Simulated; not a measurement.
# From LDA to G0W0: BiPbO2I (I4mm)

Wanted: the gap of BiPbO2I (I4mm) with a many-body correction, and the time that it takes.

Main program and level: unnamed code; LDA, then G0W0 on it, plane waves, PAW.

## (1) Starting point

Symmetry: I4mm, No. 107, tetragonal system. Conventional cell: a = 4.073 Å, b = 4.073 Å, c = 13.883 Å, α = 90.00°, β = 90.00°, γ = 90.00°. Nearest to Bi lie 4 O at 2.31 Å and 4 I at 3.63 Å. Nearest to Pb lie 4 O at 2.44 Å and 4 I at 3.69 Å. Nearest to I lie 4 Bi at 3.63 Å and 4 Pb at 3.69 Å. O has 2 Bi at 2.31 Å and 2 Pb at 2.44 Å nearest. Farther neighbours and most contacts between anions are not listed.

As a file:

```cif
data_structure
_symmetry_space_group_name_H-M 'I4mm'
_symmetry_Int_Tables_number 107
_cell_length_a 4.0735
_cell_length_b 4.0735
_cell_length_c 13.8833
_cell_angle_alpha 90.000
_cell_angle_beta 90.000
_cell_angle_gamma 90.000
_cell_volume 230.37
loop_
_atom_site_label
_atom_site_type_symbol
_atom_site_symmetry_multiplicity
_atom_site_Wyckoff_symbol
_atom_site_fract_x
_atom_site_fract_y
_atom_site_fract_z
_atom_site_occupancy
Bi1 Bi 2 a 0.00000 0.00000 0.33422 1
Pb1 Pb 2 a 0.50000 0.50000 0.15957 1
I1 I 2 a 0.50000 0.50000 0.49335 1
O1 O 4 b 0.00000 0.50000 0.25643 1
```

The start is the Materials Project's (PBE, PBE+U or r2SCAN) relaxed structure. Spin-orbit coupling is left out unless a step names it.

The logs state that the PAW files were generated under PBE.

## (2) Relaxing the structure

The structure is relaxed first.

This step: DFT, LDA, plane waves, PAW; PAW set soft_1.

Contents of input.yaml:

```yaml
crystal:
  lattice:
    - [-2.036731, 2.036731, 6.94164]
    - [2.036731, -2.036731, 6.94164]
    - [2.036731, 2.036731, -6.94164]
  atoms:
    - { symbol: Bi, position: [0.334222, 0.334222, 0.0] }
    - { symbol: Pb, position: [0.659568, 0.659568, 0.0] }
    - { symbol: I, position: [0.993347, 0.993347, 0.0] }
    - { symbol: O, position: [0.756431, 0.256431, 0.5] }
    - { symbol: O, position: [0.256431, 0.756431, 0.5] }
kpoints:
  mp_grid: { grid: [8, 8, 8] }
hamiltonian:
  xc: lda
  pseudopotentials: { kind: paw, paw: { folder: soft_1 }, xc_functional: pbe }
scf:
  occupations: { method: fermi_dirac, width: 0.02 }
relax:
  f_tol: 0.02
  max_steps: 60
```

Started as:

```
dft run input.yaml --threads 4 --pin off --max-ram 138240MiB --backend cuda --events-out ev --progress --plain --runs-dir out --devices 1 --max-vram 26GiB
```

Numbers of over 12 decimals in the logs are rounded to 6 here.

The program printed:

```text
basis.fft_grid_basis auto: the FFT boxes are laid along the combinations [[1, 0, 1], [0, 1, 1], [0, 0, 1]] of the cell's own vectors, 4.073, 4.073 and 7.516 Å long. The dense box has 30×30×54 points. Along the cell's own vectors, as sized, it would have 54×54×54, 3.24 times as many. Of the 8 symmetry operations that the crystal satisfies within crystal.symmetry.tolerance (time reversal apart; of a slab, those that ke [...]
GPUs: using 1 of 1 available (devices: 1).
Engine: dft, x86_64-unknown-linux-gnu
Pseudopotentials: kind: paw
Pseudopotential: Bi, paw, valence charge 15, recommended cutoff 420 eV (normal), soft_1/Bi.paw
Pseudopotential: Pb, paw, valence charge 14, recommended cutoff 420 eV (normal), soft_1/Pb.paw
Pseudopotential: I, paw, valence charge 17, recommended cutoff 420 eV (normal), soft_1/I.paw
Pseudopotential: O, paw, valence charge 6, recommended cutoff 420 eV (normal), soft_1/O.paw
Functional definition: SPW92
  exchange = slater_x
  correlation = pw_c
device memory: the entry about to start is reckoned to put 2.7 GiB on a device that reports 73.6 GiB free (of which the cap on the GPU budget leaves the run 26.0 GiB)
GPU FFT provider: cuFFT
GPU libraries: cuBLAS 13.8.2, cuFFT 12.4.0, cuSOLVER 12.3.4
Crystal: 5 atoms, lattice volume = 115.183 Å³
Basis set: ecut = 420 eV, 2251 PW (Γ), FFT grids on a1+a3, a2+a3, a3
Bands: 35, of which v1, the nominal top of the filled ones, is band 29 counted from 1 (28 counted from 0)
Symmetry: 8 space group operations
Space group: I4mm (ITA 107), of the structure as read, at distance tolerance 4.9e-5 Å
k-points: 59 of 512 (time reversal used)
Non-local potential: Bi, projectors of the file, l = 0: 2, l = 1: 2, l = 2: 2, l = 3: 1
Non-local potential: Pb, projectors of the file, l = 0: 2, l = 1: 2, l = 2: 2, l = 3: 1
Non-local potential: I, projectors of the file, l = 0: 2, l = 1: 2, l = 2: 2, l = 3: 1
Non-local potential: O, projectors of the file, l = 0: 2, l = 1: 2, l = 2: 1
PAW form: soft (Blöchl's): semilocal exchange-correlation on the pseudo side does not see the compensation charge
PAW frozen core: Bi, regenerated for the run's functional, and the local potential with it (the file was generated under x = pbe(κ = 0.804, μ = 0.219515), c = pbe(β = 0.066725))
PAW frozen core: Pb, regenerated for the run's functional, and the local potential with it (the file was generated under x = pbe(κ = 0.804, μ = 0.219515), c = pbe(β = 0.066725))
PAW frozen core: I, regenerated for the run's functional, and the local potential with it (the file was generated under x = pbe(κ = 0.804, μ = 0.219515), c = pbe(β = 0.066725))
PAW frozen core: O, regenerated for the run's functional, and the local potential with it (the file was generated under x = pbe(κ = 0.804, μ = 0.219515), c = pbe(β = 0.066725))
PAW one-centre angular grid: Bi, 590 points (default); XC on 64 Gauss nodes
PAW one-centre angular grid: Pb, 590 points (default); XC on 64 Gauss nodes
PAW one-centre angular grid: I, 590 points (default); XC on 64 Gauss nodes
PAW one-centre angular grid: O, 110 points (default); XC on 64 Gauss nodes
Initial density: superposition of atomic densities (chi_scale 0.1, normalization cell, long waves kept (reshape's long-wave potential 0.38 eV rms))
Initial wavefunctions: pseudopotential atomic-orbital guess
GPU buffer pool allocated for 48600 grid points (all kernels)
GPU transforms: local potential and band sums: pruned to the plane-wave sphere, on 27×27×54
Functional: x = slater, c = lda
SCF iter   1: F=—  HF=-32159.215500 eV  |F-HF|=—  |Δ(HF+E_count)|=         —  Δρ=3.39e-2  dr2=1.70e0  ethr=3.10e-3  ⟨swp⟩=9.4  Hψ=10187  notcnv=0
preconditioner: auto → Resta (q_TF=auto, 2.433 Å⁻¹)  ε∞=3.3  [insulator: Δε(μ)=1.649 eV  Ē_g=15.893 eV  σ=0.020 eV  W_gap=1.00  n_scr=32 (ndim 8)  ℏωp=24.0 eV  f_vac=0.000  D(μ)=0.00/eV (n_scr^D=0)  ε∞_Penn≈3.3]
SCF iter   2: F=—  HF=-32158.863160 eV  |F-HF|=—  |Δ(HF+E_count)|=   3.52e-1  Δρ=1.54e-2  dr2=3.06e-1  ethr=2.93e-3  ⟨swp⟩=2.0  Hψ=4178  notcnv=0  defer=88
SCF iter   3: F=—  HF=-32158.818264 eV  |F-HF|=—  |Δ(HF+E_count)|=   4.49e-2  Δρ=3.97e-3  dr2=2.05e-2  ethr=5.28e-4  ⟨swp⟩=2.7  Hψ=3685  notcnv=0  defer=89
SCF iter   4: F=—  HF=-32158.816187 eV  |F-HF|=—  |Δ(HF+E_count)|=   2.08e-3  Δρ=4.61e-4  dr2=3.10e-4  ethr=3.54e-5  ⟨swp⟩=3.0  Hψ=3161  notcnv=0  defer=89
SCF iter   5: F=—  HF=-32158.816564 eV  |F-HF|=—  |Δ(HF+E_count)|=   3.77e-4  Δρ=1.45e-4  dr2=2.79e-5  ethr=5.34e-7  ⟨swp⟩=2.0  Hψ=2966  notcnv=0  defer=89
SCF iter   6: F=-32158.816563 eV  HF=-32158.816563 eV  |F-HF|=7.27e-8  |Δ(HF+E_count)|=   4.86e-7  Δρ=3.29e-5  dr2=1.51e-6  ethr=1.72e-8  ⟨swp⟩=4.1  Hψ=7142  notcnv=0
SCF 1 converged in 6 iterations: F = -32158.816563 eV  dr2 = 1.51e-6
  greatest PAW one-centre occupation: 0.999 electrons in one spin orbital (limit 2), on the I atom at site 2 (counted from 0), in its partial waves of l = 2
relax step   1: F+E_penalty+E_count = -32158.81656345 eV  Δ(F+E_penalty+E_count) = +0.000e0 eV  max|allowed force component| = 6.416e-1 eV/Å  Δτ_max = 0.0000 Å  (6 SCF iters, dr2 threshold 1.00e-5 eV, accepted)
[...]
relax step   2: F+E_penalty+E_count = -32158.80670894 eV  Δ(F+E_penalty+E_count) = +9.855e-3 eV  max|allowed force component| = 8.515e-1 eV/Å  Δτ_max = 0.1168 Å  (5 SCF iters, dr2 threshold 2.57e-5 eV, rejected (line search))
[...]
relax step   3: F+E_penalty+E_count = -32158.85014467 eV  Δ(F+E_penalty+E_count) = -3.358e-2 eV  max|allowed force component| = 7.166e-2 eV/Å  Δτ_max = 0.0572 Å  (6 SCF iters, accepted)
[...]
relax step   4: F+E_penalty+E_count = -32158.85224367 eV  Δ(F+E_penalty+E_count) = -2.099e-3 eV  max|allowed force component| = 8.995e-2 eV/Å  Δτ_max = 0.0279 Å  (5 SCF iters, accepted)
[...]
relax step   5: F+E_penalty+E_count = -32158.85408918 eV  Δ(F+E_penalty+E_count) = -1.846e-3 eV  max|allowed force component| = 1.270e-2 eV/Å  Δτ_max = 0.0338 Å  (6 SCF iters, dr2 threshold 5.06e-7 eV, accepted)
[...]
relax step   6: F+E_penalty+E_count = -32158.85408918 eV  Δ(F+E_penalty+E_count) = -7.240e-10 eV  max|allowed force component| = 1.269e-2 eV/Å  Δτ_max = 0.0000 Å  (2 SCF iters, accepted)
SCF converged after 2 iterations
Free energy (F): -32158.854089 eV
Harris-Foulkes:  -32158.854089 eV  (|F-HF|=2.21e-9)
Internal energy: -32158.854089 eV  (E = F + TS)
E sigma→0 (E₀):  -32158.854089 eV
Fermi energy:    8.565529 eV
--- Per-component energies (eV) ---
  E_band       = -521.248646
  E_kinetic    = 1036.966548
  E_local      = -5246.389553  (includes V_loc(G=0)·N_el)
  E_nonlocal   = 953.806899
  E_hartree    = 2139.788193
  E_xc         = -604.321456
  E_vxc        = -563.634278  (∫ρ·V_xc dr)
  E_paw        = -25367.164871  (= ΣΔE_a)
  E_vpaw       = -981.572945  (= ΣTr[D̂ρ^β])
  E_aug_tail   = -0.000764  (compensation charges beyond the density's cutoff)
  E_ewald      = -5072.431675
  E_core_change = 0.892588  (= ΣΔE_core)
  E_smearing   = -0.000000  (= −TS)
  E_closure    = 0.000000  (closes the sum)
  Σ components = -32158.854089   (vs F -32158.854089, Δ=0.00e0)
--- Forces (eV/Å), atoms counted from 1 ---
  atom   1  Bi    -0.00000000     0.00000000    -0.00325853
  atom   2  Pb     0.00000000    -0.00000000    -0.00975486
  atom   3  I      0.00000000    -0.00000000    -0.01236483
  atom   4  O      0.00000000    -0.00000000     0.01268261
  atom   5  O     -0.00000000     0.00000000     0.01268261
  max |Σ_I F_I| component: 1.30e-5 eV/Å
--- Relaxed structure (6 steps of the walk, 5 accepted, 0 SCFs on fresh bases) ---
  F+E_penalty+E_count = -32158.85408918 eV   max|allowed force component| = 1.269e-2 eV/Å
  atoms:
    - { symbol: Bi, position: [0.333208, 0.333208, 0] }
    - { symbol: Pb, position: [0.665825, 0.665825, 0] }
    - { symbol: I, position: [0.986677, 0.986677, 0] }
    - { symbol: O, position: [0.757145, 0.257145, 0.5] }
    - { symbol: O, position: [0.257145, 0.757145, 0.5] }
```

Wall time 7.2 s (1 × NVIDIA H100 80GB HBM3 (shared by 3 runs) with 4 threads of AMD EPYC 7R13 (Zen 3), shared host); peak memory 0.97 GiB; 11 s of CPU time.

Step by step:

```
step  energy less that of the first step (eV)  largest force component (eV/Å)
   1                                   0.0000                          0.6416
   2                                   0.0099                          0.8515
   3                                  -0.0336                          0.0717
   4                                  -0.0357                          0.0899
   5                                  -0.0375                          0.0127
   6                                  -0.0375                          0.0127
```

Relaxation step 2 was tried and not accepted.

Forces are held to the 8 operations that the run works with; a distortion that breaks them can't arise in this run.

The atoms that moved most (Å):

```
atom     dx     dy      dz  length
  I3  0.000  0.000  -0.093   0.093
 Pb2  0.000  0.000   0.087   0.087
 Bi1  0.000  0.000  -0.014   0.014
  O4  0.000  0.000   0.010   0.010
  O5  0.000  0.000   0.010   0.010
```

The relaxed structure:

```cif
data_structure
_symmetry_space_group_name_H-M 'P 1'
_symmetry_Int_Tables_number 1
_cell_length_a 7.5155
_cell_length_b 7.5155
_cell_length_c 7.5155
_cell_angle_alpha 148.552
_cell_angle_beta 148.552
_cell_angle_gamma 45.071
_cell_volume 115.18
loop_
_atom_site_label
_atom_site_type_symbol
_atom_site_fract_x
_atom_site_fract_y
_atom_site_fract_z
_atom_site_occupancy
Bi1 Bi 0.33321 0.33321 0.00000 1
Pb2 Pb 0.66583 0.66583 0.00000 1
I3 I 0.98668 0.98668 0.00000 1
O4 O 0.75714 0.25714 0.50000 1
O5 O 0.25714 0.75714 0.50000 1
```

(Part 1 of 3 ends here.)

[Paths, hosts, dates, memory and timing lines, banners, echoed tables and standing remarks are left out of the program output.]

[Logs are printed without paths, hosts, clocks, repeated set-up lines and the standing remarks that a program may print on its own settings, such as how far it seeks lower states.]

[Runs of the session that timed out or met a known fault of the program may be left out.]

[Cells called generated may have been cut or substituted from an entry of the Crystallography Open Database or the Materials Project.]

[Hosts, paths, dates, database ids (printed as entryN), source tags and the programs' standing remarks are cut or masked in the printed files.]

[Where an RPA ε∞ is given, it is that of the G0W0 mesh and is not shown converged in it. Names of k-points follow the symmetry that the program found, which can be lower than the space group named. Band edges on a path are those of the sampled points; other points can move an edge, and change direct to indirect where valleys lie close.]

[Hybrid gaps are those of their k-mesh and are not shown converged in it.]
